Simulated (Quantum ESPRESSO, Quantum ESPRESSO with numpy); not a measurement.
Computed results, one entry a study.

```xyz
2
Lattice="0.000 3.049 3.049 3.049 0.000 3.049 3.049 3.049 0.000" Properties=species:S:1:pos:R:3 pbc="T T T" subject="Band extrema and thermoelectric coefficients of PbSe" method="DFT PBEsol, scalar-relativistic, plane waves, GBRV ultrasoft pseudopotentials" program="Quantum ESPRESSO 7.5 and Quantum ESPRESSO with numpy post-processing" settings_of_one_run="cutoff 40 Ry, 8×8×8 k-mesh, Gaussian occupations, smearing width 0.002 Ry, SCF threshold 1.00e-11 Ry" cost="8 runs, 2.7 min in all on 4 MPI ranks of Arm Neoverse V1, shared host (the runs of this entry)" notes="Semilocal functionals usually give gaps that are too small, and light masses that are too light along with them. Spin–orbit coupling is left out, which can shift and split bands of the heavier elements." gap="0.166 eV, direct" valence_band_maximum="L" conduction_band_minimum="L" electron_masses_m="0.0826, 0.116, 0.116" electron_valleys="4" hole_masses_m="0.0914, 0.0941, 0.0941" hole_valleys="4"
Se    0.000    0.000    0.000
Pb    3.049    3.049    3.049
```

[Launcher and loader lines and one remark on files are left out of these logs.]

[Logs are printed without paths, hosts, clocks, repeated set-up lines and the standing remarks that a program may print on its own settings, such as how far it seeks lower states.]

[Hosts, paths, dates, database ids (printed as entryN), source tags and the programs' standing remarks are cut or masked in the printed files.]
